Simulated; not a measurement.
# Li2O (111) on Hf(0001): work function and capacitance, part 2 of 5

How does Li2O (111) on Hf(0001) act as a gate dielectric or work-function layer?

Plane-wave DFT, PBEsol, built-in PAW.

So far, work function, upper face (eV): step 2 (the bare metal) 4.32.

## 3. Film on the metal, relaxed, 7 atoms, units 1

System of this step: 1 unit of Li2O (111) on Hf(0001). The cell holds 7 atoms: 4 Hf, 2 Li and 1 O. Its edges and angles: a = 3.267 Å, b = 3.267 Å, c = 29.984 Å, α = 90.0°, β = 90.0°, γ = 120.0°. Regions: metal, 4 atoms (4 Hf); film, 3 atoms (2 Li and 1 O). Vacuum lies along c.

The structure is relaxed first, because levels and dipoles at a surface follow the positions of the outer atoms.

File input.yaml:

```yaml
crystal:
  lattice:
    - [3.26683333, 0.0, 0.0]
    - [-1.63341666, 2.82916065, 0.0]
    - [0.0, 0.0, 29.9842420234]
  atoms:
    - { symbol: Hf, position: [0.33333333, 0.66666667, 0.3001576626] }
    - { symbol: Hf, position: [0.0, 0.0, 0.3831908649] }
    - { symbol: Hf, position: [0.33333333, 0.66666667, 0.4662240672] }
    - { symbol: Hf, position: [0.0, 0.0, 0.5492572695] }
    - { symbol: Li, position: [0.0, 0.0, 0.6553630032] }
    - { symbol: O, position: [0.66666666, 0.33333334, 0.6776026703] }
    - { symbol: Li, position: [0.33333333, 0.66666667, 0.6998423374] }
kpoints:
  mp_grid: { grid: [12, 12, 1] }
hamiltonian:
  xc: pbesol
scf:
  occupations: { method: fermi_dirac, width: 0.1 }
  convergence: { dr2_threshold: 1.0e-09 }
efield:
  axis: 3
  dipole_correction: true
  ramp_position: 0.97
  ramp_width: 0.06
relax:
  f_tol: 0.005
  max_steps: 90
  constraints: [{ sites: [0, 1] }]
output:
  write_potential: true
  write_density: true
  volumetric_format: npy
```

The run is started by

```bash
$ dft run input.yaml --threads 4 --pin off --max-ram 12288MiB --backend cpu --events-out ev --progress --plain --runs-dir out
```

Numbers of over 12 decimals in the logs are rounded to 6 here.

Output:

```text
[...]
Crystal: 7 atoms, lattice volume = 277.126 Å³
Basis set: ecut = 420 eV, 5525 PW (Γ), exchange–correlation on 48×48×432 points (8 copies of the dense FFT grid, shifted against one another)
Bands: 70, of which v1, the nominal top of the filled ones, is band 58 counted from 1 (57 counted from 0)
Symmetry: 6 space group operations
[...]
k-points: 19 of 144 (time reversal used)
[...]
SCF iter   1: F=—  HF=-63359.011742 eV  |F-HF|=—  |Δ(HF+E_count)|=         —  Δρ=6.91e-3  dr2=2.37e0  ethr=1.77e-3  p=0.089 e·Å  D=5.78e-2 V/Å  ΔV_dip=-1.73 eV  dr2_dipole=2.18e-1  V_vac-E_F(+/−)=2.87/4.61 eV  ⟨swp⟩=5.7  Hψ=4870  notcnv=0  defer=2
[...]
SCF iter  12: F=-63358.947095 eV  HF=-63358.947095 eV  |F-HF|=5.24e-10  |Δ(HF+E_count)|=   5.77e-9  Δρ=2.40e-7  dr2=5.50e-10  ethr=1.00e-12  p=0.070 e·Å  D=4.59e-2 V/Å  ΔV_dip=-1.38 eV  dr2_dipole=4.39e-11  V_vac-E_F(+/−)=3.00/4.38 eV  ⟨swp⟩=11.7  Hψ=13459  notcnv=0
SCF 1 converged in 12 iterations: F = -63358.947095 eV  dr2 = 5.50e-10
  Residual-converged pass: ⟨swp⟩=2.4  Hψ=1790  notcnv=0  max |occ|·‖R‖ = 7.0e-9 eV (tolerance 1.0e-8 eV)  dr2=5.50e-10  dr2_onsite=1.19e-10  max |Δocc| = 8.7e-14
[...]
relax step   1: F+E_penalty+E_count = -63358.94709529 eV  Δ(F+E_penalty+E_count) = +0.000e0 eV  max|allowed force component| = 1.025e0 eV/Å  Δτ_max = 0.0000 Å  (12 SCF iters, accepted)
[...]
SCF iter  12: F=-63359.024866 eV  HF=-63359.024866 eV  |F-HF|=8.51e-10  |Δ(HF+E_count)|=   7.25e-9  Δρ=2.53e-7  dr2=4.74e-10  ethr=1.00e-12  p=0.056 e·Å  D=3.67e-2 V/Å  ΔV_dip=-1.10 eV  dr2_dipole=9.43e-11  V_vac-E_F(+/−)=3.30/4.40 eV  ⟨swp⟩=8.7  Hψ=8704  notcnv=0
SCF 2 converged in 12 iterations: F = -63359.024866 eV  dr2 = 4.74e-10
relax step   2: F+E_penalty+E_count = -63359.02486641 eV  Δ(F+E_penalty+E_count) = -7.777e-2 eV  max|allowed force component| = 9.329e-1 eV/Å  Δτ_max = 0.1947 Å  (12 SCF iters, accepted)
[...]
SCF iter  11: F=-63359.071795 eV  HF=-63359.071795 eV  |F-HF|=1.16e-10  |Δ(HF+E_count)|=   4.34e-9  Δρ=1.78e-7  dr2=3.49e-10  ethr=1.00e-12  p=0.049 e·Å  D=3.23e-2 V/Å  ΔV_dip=-0.97 eV  dr2_dipole=8.08e-12  V_vac-E_F(+/−)=3.43/4.39 eV  ⟨swp⟩=8.6  Hψ=9072  notcnv=0
SCF 3 converged in 11 iterations: F = -63359.071795 eV  dr2 = 3.49e-10
relax step   3: F+E_penalty+E_count = -63359.07179468 eV  Δ(F+E_penalty+E_count) = -4.693e-2 eV  max|allowed force component| = 1.190e-1 eV/Å  Δτ_max = 0.1178 Å  (11 SCF iters, accepted)
[...]
relax step   4: F+E_penalty+E_count = -63359.07322450 eV  Δ(F+E_penalty+E_count) = -1.430e-3 eV  max|allowed force component| = 2.556e-2 eV/Å  Δτ_max = 0.0211 Å  (10 SCF iters, accepted)
SCF iter   1: F=—  HF=-63359.074513 eV  |F-HF|=—  |Δ(HF+E_count)|=         —  Δρ=6.18e-4  dr2=4.56e-3  ethr=9.17e-5  p=0.047 e·Å  D=3.07e-2 V/Å  ΔV_dip=-0.92 eV  dr2_dipole=7.26e-6  V_vac-E_F(+/−)=3.47/4.39 eV  ⟨swp⟩=2.0  Hψ=2045  notcnv=0  defer=14
[...]
SCF iter   8: F=-63359.073398 eV  HF=-63359.073398 eV  |F-HF|=3.16e-9  |Δ(HF+E_count)|=   1.72e-9  Δρ=3.24e-7  dr2=9.83e-10  ethr=1.00e-12  p=0.046 e·Å  D=2.99e-2 V/Å  ΔV_dip=-0.90 eV  dr2_dipole=3.05e-10  V_vac-E_F(+/−)=3.50/4.40 eV  ⟨swp⟩=9.1  Hψ=9282  notcnv=0
SCF 5 converged in 8 iterations: F = -63359.073398 eV  dr2 = 9.83e-10
relax step   5: F+E_penalty+E_count = -63359.07339790 eV  Δ(F+E_penalty+E_count) = -1.734e-4 eV  max|allowed force component| = 4.966e-3 eV/Å  Δτ_max = 0.0181 Å  (8 SCF iters, accepted)
NSCF: frozen V_eff on 19 k-points
[...]
SCF converged after 8 iterations
Free energy (F): -63359.073398 eV
[...]
Internal energy: -63358.881526 eV  (E = F + TS)
E sigma→0 (E₀):  -63358.977462 eV
Entropy (-TS):   -0.191872 eV (-27.410 meV/atom)
Fermi energy:    4.461086 eV
Dipole field:    D = 0.029925 V/Å  (p = 0.045830 e·Å, saw-weighted, corrected)
Work function:   Φ+ = 3.4982 eV   Φ− = 4.3955 eV
[...]
--- Forces (eV/Å), atoms counted from 1 ---
  atom   1  Hf     0.00000000     0.00000000     0.94215570
  atom   2  Hf     0.00000000    -0.00000000    -0.94293641
  atom   3  Hf    -0.00000000     0.00000000    -0.00301093
  atom   4  Hf     0.00000000    -0.00000000     0.00263604
  atom   5  Li    -0.00000000     0.00000000     0.00496582
  atom   6  O      0.00000000    -0.00000000    -0.00266659
  atom   7  Li     0.00000000    -0.00000000    -0.00112925
  max |Σ_I F_I| component: 1.44e-5 eV/Å
--- Band table (eV; the first three rows and the last of 19) ---
  k-point 0: bands = [... 54 lower, 4.2897, 4.4976, 5.1172, 5.3204, 5.3204, 5.4135, 5.4135, 5.4522, ... 8 higher]
  k-point 1: bands = [... 54 lower, 4.2060, 4.4380, 4.8585, 5.0756, 5.2259, 5.4003, 5.4526, 5.5570, ... 8 higher]
  k-point 2: bands = [... 54 lower, 3.8903, 4.1443, 4.3291, 4.7052, 4.8400, 5.2439, 5.5441, 5.7298, ... 8 higher]
  k-point 18: bands = [... 54 lower, 3.2769, 3.3798, 3.4253, 4.4191, 4.4519, 4.6217, 4.6810, 4.9041, ... 8 higher]
--- Relaxed structure (5 steps of the walk, 5 accepted, 0 SCFs on fresh bases) ---
  F+E_penalty+E_count = -63359.07339790 eV   max|allowed force component| = 4.966e-3 eV/Å
  atoms:
    - { symbol: Hf, position: [0.333333, 0.666667, 0.300158] }
[...]
- { symbol: Hf, position: [0.333333, 0.666667, 0.467981] }
    - { symbol: Hf, position: [-3.354481664003105e-17, 1.947977236571333e-17, 0.544606] }
    - { symbol: Li, position: [-2.934124621356561e-17, 2.1581557582162893e-17, 0.661430] }
    - { symbol: O, position: [0.666667, 0.333333, 0.683774] }
    - { symbol: Li, position: [0.333333, 0.666667, 0.703893] }
```

It took 56 s on 4 threads of Arm Neoverse V1, shared host; peak memory 0.85 GiB.

The steps of the relaxation:

| step | energy less that of the first step (eV) | largest force component (eV/Å) |
| --- | --- | --- |
| 1 | 0.0000 | 1.0247 |
| 2 | -0.0778 | 0.9329 |
| 3 | -0.1247 | 0.1190 |
| 4 | -0.1261 | 0.0256 |
| 5 | -0.1263 | 0.0050 |

The run keeps the 6 symmetry operations that it works with, so distortions that break them were not tested.

The atoms that moved most (Å):

| atom | dx | dy | dz | length |
| --- | --- | --- | --- | --- |
| O6 | 0.000 | 0.000 | 0.185 | 0.185 |
| Li5 | 0.000 | 0.000 | 0.182 | 0.182 |
| Hf4 | 0.000 | 0.000 | -0.139 | 0.139 |
| Li7 | 0.000 | 0.000 | 0.121 | 0.121 |
| Hf3 | 0.000 | 0.000 | 0.053 | 0.053 |

This step gave:

```yaml
energy_at_zero_smearing: -63358.9775 eV
work_function_upper_face: 3.498 eV
dipole_along_the_normal: 0.04583 e·Å
step_between_the_vacuum_levels: -0.8973 eV
```

Running mean over 2.49 and then 2.667 Å of the planar mean; the ramp of the sawtooth is left out. The electron's electrostatic potential energy less the Fermi level by z:

| z (Å) | electron's electrostatic potential energy less the Fermi level (eV) |
| --- | --- |
| 4 | 4.39 |
| 5 | 4.31 |
| 6 | 3.71 |
| 7 | 1.12 |
| 8 | -2.91 |
| 9 | -6.07 |
| 10 | -6.97 |
| 11 | -6.90 |
| 12 | -6.82 |
| 13 | -6.84 |
| 14 | -7.22 |
| 15 | -7.59 |
| 16 | -7.12 |
| 17 | -4.38 |
| 18 | -1.08 |
| 19 | 0.177 |
| 20 | -0.784 |
| 21 | -0.750 |
| 22 | 1.06 |
| 23 | 2.79 |
| 24 | 3.43 |
| 25 | 3.49 |
| 26 | 3.50 |

The relaxation took 5 steps and lowered the energy by 0.13 eV; the largest force on the free atoms ends at 0.0050 eV/Å.

The work function is now 3.50 eV, -0.82 eV from the bare metal.

## 4. Single point, 7 atoms, units 1, field 0.1 V/Å

A sawtooth potential applies the field, turning back in the middle of the vacuum. With the dipole correction the typed value is the field outside the slab. The induced dipole is small, so the SCF threshold is tight.

File input.yaml:

```yaml
crystal:
  lattice:
    - [3.2668333279, -2.9e-09, 0.0]
    - [-1.6334166614, 2.8291606533, 0.0]
    - [0.0, 0.0, 29.9842420234]
  atoms:
    - { symbol: Hf, position: [0.3333333333, 0.6666666667, 0.3001576626] }
    - { symbol: Hf, position: [0.0, 0.0, 0.3831908649] }
    - { symbol: Hf, position: [0.3333333333, 0.6666666667, 0.4679809086] }
    - { symbol: Hf, position: [0.0, 0.0, 0.5446063571] }
    - { symbol: Li, position: [0.0, 0.0, 0.6614296006] }
    - { symbol: O, position: [0.6666666667, 0.3333333333, 0.6837743198] }
    - { symbol: Li, position: [0.3333333333, 0.6666666667, 0.7038931319] }
kpoints:
  mp_grid: { grid: [12, 12, 1] }
hamiltonian:
  xc: pbesol
scf:
  occupations: { method: fermi_dirac, width: 0.1 }
  convergence: { dr2_threshold: 1.0e-10 }
efield:
  axis: 3
  dipole_correction: true
  ramp_position: 0.97
  ramp_width: 0.06
  amplitude: 0.1
output:
  write_potential: true
  write_density: true
  volumetric_format: npy
```

Output:

```text
[...]
Crystal: 7 atoms, lattice volume = 277.126 Å³
Basis set: ecut = 420 eV, 5525 PW (Γ)
Bands: 70, of which v1, the nominal top of the filled ones, is band 58 counted from 1 (57 counted from 0)
Symmetry: 6 space group operations
[...]
k-points: 19 of 144 (time reversal used)
[...]
SCF iter   1: F=—  HF=-63365.367047 eV  |F-HF|=—  |Δ(HF+E_count)|=         —  Δρ=5.88e-2  dr2=4.54e1  ethr=3.10e-3  p=0.079 e·Å  D=5.14e-2 V/Å  ΔV_dip=-1.54 eV  dr2_dipole=7.89e0  V_vac-E_F(+/−)=7.29/6.08 eV  ⟨swp⟩=6.7  Hψ=4992  notcnv=0  defer=1
[...]
SCF iter  21: F=-63359.081878 eV  HF=-63359.081878 eV  |F-HF|=1.96e-10  |Δ(HF+E_count)|=  1.02e-10  Δρ=9.14e-8  dr2=2.55e-11  ethr=1.00e-12  p=0.123 e·Å  D=8.02e-2 V/Å  ΔV_dip=-2.41 eV  dr2_dipole=1.42e-12  V_vac-E_F(+/−)=4.17/3.82 eV  ⟨swp⟩=12.3  Hψ=5129  notcnv=0
SCF 1 converged in 21 iterations: F = -63359.081878 eV  dr2 = 2.55e-11
[...]
SCF converged after 21 iterations
Free energy (F): -63359.081878 eV
[...]
Internal energy: -63358.889936 eV  (E = F + TS)
E sigma→0 (E₀):  -63358.985907 eV
Entropy (-TS):   -0.191942 eV (-27.420 meV/atom)
Fermi energy:    4.415462 eV
Dipole field:    D = 0.080210 V/Å  (p = 0.122842 e·Å, saw-weighted, corrected)
Work function:   not extracted (applied field tilts the vacuum); planar V_es + V_field profile in the machine report
[...]
--- Band table (eV; the first three rows and the last of 19) ---
  k-point 0: bands = [... 54 lower, 4.2499, 4.4408, 5.0719, 5.2744, 5.2744, 5.3678, 5.3678, 5.4068, ... 8 higher]
  k-point 1: bands = [... 54 lower, 4.1654, 4.3830, 4.8126, 5.0313, 5.1803, 5.3542, 5.4066, 5.5113, ... 8 higher]
  k-point 2: bands = [... 54 lower, 3.8473, 4.0969, 4.2816, 4.6607, 4.7955, 5.1947, 5.4988, 5.6836, ... 8 higher]
  k-point 18: bands = [... 54 lower, 3.2312, 3.3344, 3.4099, 4.3744, 4.4056, 4.5773, 4.6357, 4.8597, ... 8 higher]
```

Wall time 24 s (4 threads); peak memory 0.91 GiB.

In the SCF lines HF is the Harris–Foulkes energy and dr2 the Hartree energy of the density residual, in eV; the loop may stop once dr2 is under the threshold and the program's other checks hold. Hψ counts applications of the Hamiltonian.

Numbers from this step:

```
energy at zero smearing : -63358.9859 eV
dipole along the normal : 0.1228 e·Å
```

The dipole is 0.123 e·Å.

## 5. Single point, 7 atoms, units 1, field -0.1 V/Å

Edit input.yaml of step 4 so:

```diff
@@ -25,3 +25,3 @@
   ramp_width: 0.06
-  amplitude: 0.1
+  amplitude: -0.1
 output:
```

Output:

```text
[...]
Crystal: 7 atoms, lattice volume = 277.126 Å³
Basis set: ecut = 420 eV, 5525 PW (Γ)
Bands: 70, of which v1, the nominal top of the filled ones, is band 58 counted from 1 (57 counted from 0)
Symmetry: 6 space group operations
[...]
k-points: 19 of 144 (time reversal used)
[...]
SCF iter   1: F=—  HF=-63365.372375 eV  |F-HF|=—  |Δ(HF+E_count)|=         —  Δρ=5.87e-2  dr2=4.56e1  ethr=3.10e-3  p=-0.079 e·Å  D=-5.15e-2 V/Å  ΔV_dip=1.54 eV  dr2_dipole=7.64e0  V_vac-E_F(+/−)=6.08/7.30 eV  ⟨swp⟩=6.7  Hψ=5019  notcnv=0  defer=1
[...]
SCF iter  20: F=-63359.072717 eV  HF=-63359.072717 eV  |F-HF|=0.00e0  |Δ(HF+E_count)|=  2.18e-11  Δρ=9.14e-8  dr2=2.31e-11  ethr=1.00e-12  p=-0.031 e·Å  D=-2.04e-2 V/Å  ΔV_dip=0.61 eV  dr2_dipole=1.44e-13  V_vac-E_F(+/−)=2.76/4.91 eV  ⟨swp⟩=11.8  Hψ=5436  notcnv=0
SCF 1 converged in 20 iterations: F = -63359.072717 eV  dr2 = 2.31e-11
[...]
SCF converged after 20 iterations
Free energy (F): -63359.072717 eV
[...]
Internal energy: -63358.880941 eV  (E = F + TS)
E sigma→0 (E₀):  -63358.976829 eV
Entropy (-TS):   -0.191776 eV (-27.397 meV/atom)
Fermi energy:    4.505041 eV
Dipole field:    D = -0.020378 V/Å  (p = -0.031209 e·Å, saw-weighted, corrected)
Work function:   not extracted (applied field tilts the vacuum); planar V_es + V_field profile in the machine report
[...]
--- Band table (eV; the first three rows and the last of 19) ---
  k-point 0: bands = [... 54 lower, 4.3262, 4.5536, 5.1607, 5.3648, 5.3648, 5.4575, 5.4575, 5.4958, ... 8 higher]
  k-point 1: bands = [... 54 lower, 4.2442, 4.4914, 4.9029, 5.1181, 5.2697, 5.4447, 5.4970, 5.6010, ... 8 higher]
  k-point 2: bands = [... 54 lower, 3.9315, 4.1898, 4.3750, 4.7480, 4.8828, 5.2913, 5.5877, 5.7742, ... 8 higher]
  k-point 18: bands = [... 54 lower, 3.3209, 3.4234, 3.4379, 4.4621, 4.4965, 4.6644, 4.7247, 4.9468, ... 8 higher]
```

It took 22 s on 4 threads; peak memory 0.9 GiB.

Numbers from this step:

| Quantity | Value |
| --- | --- |
| energy at zero smearing | -63358.9768 eV |
| dipole along the normal | -0.03121 e·Å |

The dipole is -0.0312 e·Å.

## 6. Relaxing in the field, 7 atoms, units 1, field 0.1 V/Å

Now the atoms may follow the field. A weak field makes forces of meV/Å to tens of meV/Å, so the force tolerance is set well below the usual one.

Edit input.yaml of step 5 so:

```diff
@@ -25,3 +25,7 @@
   ramp_width: 0.06
-  amplitude: -0.1
+  amplitude: 0.1
+relax:
+  f_tol: 0.001
+  max_steps: 60
+  constraints: [{ sites: [0, 1] }]
 output:
```

Output:

```text
[...]
Crystal: 7 atoms, lattice volume = 277.126 Å³
Basis set: ecut = 420 eV, 5525 PW (Γ), exchange–correlation on 48×48×432 points (8 copies of the dense FFT grid, shifted against one another)
Bands: 70, of which v1, the nominal top of the filled ones, is band 58 counted from 1 (57 counted from 0)
Symmetry: 6 space group operations
[...]
k-points: 19 of 144 (time reversal used)
[...]
SCF iter   1: F=—  HF=-63365.366932 eV  |F-HF|=—  |Δ(HF+E_count)|=         —  Δρ=5.88e-2  dr2=4.54e1  ethr=3.10e-3  p=0.079 e·Å  D=5.14e-2 V/Å  ΔV_dip=-1.54 eV  dr2_dipole=7.89e0  V_vac-E_F(+/−)=7.29/6.08 eV  ⟨swp⟩=6.7  Hψ=4992  notcnv=0  defer=1
[...]
SCF iter  21: F=-63359.081829 eV  HF=-63359.081829 eV  |F-HF|=1.67e-10  |Δ(HF+E_count)|=   1.19e-9  Δρ=9.70e-8  dr2=2.96e-11  ethr=1.00e-12  p=0.123 e·Å  D=8.02e-2 V/Å  ΔV_dip=-2.40 eV  dr2_dipole=1.97e-12  V_vac-E_F(+/−)=4.17/3.82 eV  ⟨swp⟩=8.3  Hψ=8351  notcnv=0
SCF 1 converged in 21 iterations: F = -63359.081829 eV  dr2 = 2.96e-11
[...]
relax step   1: F+E_penalty+E_count = -63359.08182938 eV  Δ(F+E_penalty+E_count) = +0.000e0 eV  max|allowed force component| = 3.757e-2 eV/Å  Δτ_max = 0.0000 Å  (21 SCF iters, accepted)
[...]
SCF iter   9: F=-63359.081921 eV  HF=-63359.081921 eV  |F-HF|=4.80e-10  |Δ(HF+E_count)|=   3.89e-9  Δρ=9.59e-8  dr2=1.65e-11  ethr=1.00e-12  p=0.124 e·Å  D=8.12e-2 V/Å  ΔV_dip=-2.44 eV  dr2_dipole=1.90e-13  V_vac-E_F(+/−)=4.14/3.82 eV  ⟨swp⟩=8.3  Hψ=8526  notcnv=0
SCF 2 converged in 9 iterations: F = -63359.081921 eV  dr2 = 1.65e-11
relax step   2: F+E_penalty+E_count = -63359.08192130 eV  Δ(F+E_penalty+E_count) = -9.193e-5 eV  max|allowed force component| = 1.095e-2 eV/Å  Δτ_max = 0.0072 Å  (9 SCF iters, accepted)
SCF iter   1: F=—  HF=-63359.081979 eV  |F-HF|=—  |Δ(HF+E_count)|=         —  Δρ=1.27e-4  dr2=4.83e-4  ethr=2.15e-6  p=0.124 e·Å  D=8.12e-2 V/Å  ΔV_dip=-2.44 eV  dr2_dipole=8.42e-5  V_vac-E_F(+/−)=4.14/3.82 eV  ⟨swp⟩=2.5  Hψ=1907  notcnv=0  defer=14
[...]
SCF iter   9: F=-63359.081940 eV  HF=-63359.081940 eV  |F-HF|=4.07e-10  |Δ(HF+E_count)|=  2.84e-10  Δρ=4.57e-8  dr2=1.44e-11  ethr=1.00e-12  p=0.125 e·Å  D=8.16e-2 V/Å  ΔV_dip=-2.45 eV  dr2_dipole=3.81e-13  V_vac-E_F(+/−)=4.13/3.82 eV  ⟨swp⟩=7.3  Hψ=7535  notcnv=0
SCF 3 converged in 9 iterations: F = -63359.081940 eV  dr2 = 1.44e-11
relax step   3: F+E_penalty+E_count = -63359.08194006 eV  Δ(F+E_penalty+E_count) = -1.875e-5 eV  max|allowed force component| = 1.160e-3 eV/Å  Δτ_max = 0.0028 Å  (9 SCF iters, accepted)
SCF iter   1: F=—  HF=-63359.081954 eV  |F-HF|=—  |Δ(HF+E_count)|=         —  Δρ=8.88e-6  dr2=1.83e-6  ethr=5.26e-8  p=0.125 e·Å  D=8.16e-2 V/Å  ΔV_dip=-2.45 eV  dr2_dipole=8.94e-8  V_vac-E_F(+/−)=4.13/3.82 eV  ⟨swp⟩=2.2  Hψ=1784  notcnv=0  defer=14
[...]
SCF iter   5: F=-63359.081940 eV  HF=-63359.081940 eV  |F-HF|=3.64e-10  |Δ(HF+E_count)|=   1.02e-9  Δρ=1.39e-7  dr2=9.07e-11  ethr=1.00e-12  p=0.125 e·Å  D=8.16e-2 V/Å  ΔV_dip=-2.45 eV  dr2_dipole=2.84e-11  V_vac-E_F(+/−)=4.13/3.82 eV  ⟨swp⟩=7.1  Hψ=9509  notcnv=0
SCF 4 converged in 5 iterations: F = -63359.081940 eV  dr2 = 9.07e-11
relax step   4: F+E_penalty+E_count = -63359.08194026 eV  Δ(F+E_penalty+E_count) = -2.022e-7 eV  max|allowed force component| = 3.153e-4 eV/Å  Δτ_max = 0.0003 Å  (5 SCF iters, accepted)
[...]
SCF converged after 5 iterations
Free energy (F): -63359.081940 eV
[...]
Internal energy: -63358.890049 eV  (E = F + TS)
E sigma→0 (E₀):  -63358.985995 eV
Entropy (-TS):   -0.191891 eV (-27.413 meV/atom)
Fermi energy:    4.428530 eV
Dipole field:    D = 0.081598 V/Å  (p = 0.124967 e·Å, saw-weighted, corrected)
Work function:   not extracted (applied field tilts the vacuum); planar V_es + V_field profile in the machine report
[...]
--- Forces (eV/Å), atoms counted from 1 ---
  atom   1  Hf     0.00000000     0.00000000     0.94123736
  atom   2  Hf    -0.00000000    -0.00000000    -0.94112614
  atom   3  Hf    -0.00000000     0.00000000    -0.00009316
  atom   4  Hf     0.00000000    -0.00000000     0.00003241
  atom   5  Li     0.00000000     0.00000000     0.00026409
  atom   6  O      0.00000000    -0.00000000     0.00000110
  atom   7  Li     0.00000000    -0.00000000    -0.00031528
  max |Σ_I F_I| component: 3.80e-7 eV/Å
--- Band table (eV; the first three rows and the last of 19) ---
  k-point 0: bands = [... 54 lower, 4.2628, 4.4540, 5.0846, 5.2879, 5.2879, 5.3814, 5.3814, 5.4195, ... 8 higher]
  k-point 1: bands = [... 54 lower, 4.1783, 4.3962, 4.8256, 5.0448, 5.1937, 5.3673, 5.4201, 5.5249, ... 8 higher]
  k-point 2: bands = [... 54 lower, 3.8601, 4.1100, 4.2948, 4.6740, 4.8089, 5.2077, 5.5114, 5.6973, ... 8 higher]
  k-point 18: bands = [... 54 lower, 3.2441, 3.3475, 3.4059, 4.3874, 4.4184, 4.5904, 4.6488, 4.8727, ... 8 higher]
--- Relaxed structure (4 steps of the walk, 4 accepted, 0 SCFs on fresh bases) ---
  F+E_penalty+E_count = -63359.08194026 eV   max|allowed force component| = 3.153e-4 eV/Å
  atoms:
    - { symbol: Hf, position: [0.333333, 0.666667, 0.3001576626] }
    - { symbol: Hf, position: [3.172065784597145e-17, 2.832201593401847e-17, 0.383191] }
    - { symbol: Hf, position: [0.333333, 0.666667, 0.467995] }
    - { symbol: Hf, position: [3.174060101436502e-17, 2.831703014191236e-17, 0.544632] }
    - { symbol: Li, position: [3.1616137081327866e-17, 2.834814612521985e-17, 0.661296] }
    - { symbol: O, position: [0.666667, 0.333333, 0.683465] }
    - { symbol: Li, position: [0.333333, 0.666667, 0.703779] }
```

Elapsed: 46 s, on 4 threads; peak memory 0.83 GiB; 3 min of CPU time.

The steps of the relaxation:

| step | energy less that of the first step (eV) | largest force component (eV/Å) |
| --- | --- | --- |
| 1 | 0.0000 | 0.0376 |
| 2 | -0.0001 | 0.0109 |
| 3 | -0.0001 | 0.0012 |
| 4 | -0.0001 | 0.0003 |

Forces are held to the 6 operations that the run works with; a distortion that breaks them can't arise in this run.

The relaxed structure:

```cif
data_structure
_symmetry_space_group_name_H-M 'P 1'
_symmetry_Int_Tables_number 1
_cell_length_a 3.2668
_cell_length_b 3.2668
_cell_length_c 29.9842
_cell_angle_alpha 90.000
_cell_angle_beta 90.000
_cell_angle_gamma 120.000
_cell_volume 277.13
loop_
_atom_site_label
_atom_site_type_symbol
_atom_site_fract_x
_atom_site_fract_y
_atom_site_fract_z
_atom_site_occupancy
Hf1 Hf 0.33333 0.66667 0.30016 1
Hf2 Hf 0.00000 0.00000 0.38319 1
Hf3 Hf 0.33333 0.66667 0.46800 1
Hf4 Hf 0.00000 0.00000 0.54463 1
Li5 Li 0.00000 0.00000 0.66130 1
O6 O 0.66667 0.33333 0.68347 1
Li7 Li 0.33333 0.66667 0.70378 1
```

This step gave:

| Item | Value |
| --- | --- |
| energy at zero smearing | -63358.9860 eV |
| dipole along the normal | 0.1250 e·Å |

The relaxation took 4 steps and lowered the energy by 1.1e-4 eV; the largest force on the free atoms ends at 3.2e-4 eV/Å.

The dipole is 0.125 e·Å.

(Continued in part 3 of 5.)

[Logs are printed without paths, hosts, clocks, repeated set-up lines and the standing remarks that a program may print on its own settings, such as how far it seeks lower states.]

[Hosts, paths, dates, database ids (printed as entryN), source tags and the programs' standing remarks are cut or masked in the printed files.]

[Maps of the electrostatic potential energy from the program leave out the sawtooth potential of an applied field or a dipole correction, so their vacuum need not be flat; planar profiles and work functions include it.]
